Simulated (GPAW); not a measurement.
Planning a run of GPAW 26.7.0 on AlAs (honeycomb monolayer). The input:

```python
import json
import numpy as np
from gpaw.mpi import world
from gpaw.response.g0w0 import G0W0

gw = G0W0('full.gpw',
    filename='gw',
    kpts=[0, 6],
    bands=(2, 6),
    ecut=60,
    nbands=172,
    truncation='2D',
    integrate_gamma='sphere',
    q0_correction=True,
    frequencies={'type': 'nonlinear', 'domega0': 0.15, 'omega2': 15.0},
    eta=0.1,
    nblocksmax=True)
gw.calculate()
res = {mode: {k: v for k, v in r.items() if k != 'sigma_eskwn'}
       for mode, r in gw.all_results.items()}

if world.rank == 0:
    with open('result.json', 'w') as f:
        json.dump(res, f, default=lambda x: x.tolist())
```

```sh
mpirun -n 4 gpaw python run.py
```

The stored states that it reads are on a 9×9×1 mesh. The cell holds 2 atoms: 1 Al and 1 As. Its edges and angles: a = 4.063 Å, b = 4.063 Å, c = 11.400 Å, α = 90.0°, β = 90.0°, γ = 120.0°. Vacuum lies along c.

Q: How long will it take on 4 MPI ranks of Arm Neoverse V1, shared host, and how much memory?

It took 1.8 min; on shared hardware allow 53 s to 3.5 min. Peak host memory was 1.6 GiB.

The screening grows as filled bands × empty bands × pairs of k points, times the square of the screening basis for the matrix.

[Paths, hosts, dates, memory and timing lines, banners, echoed tables and standing remarks are left out of the program output.]

[Logs are printed without paths, hosts, clocks, repeated set-up lines and the standing remarks that a program may print on its own settings, such as how far it seeks lower states.]

[Runs of the session that timed out or met a known fault of the program may be left out.]

[Hosts, paths, dates, database ids (printed as entryN), source tags and the programs' standing remarks are cut or masked in the printed files.]
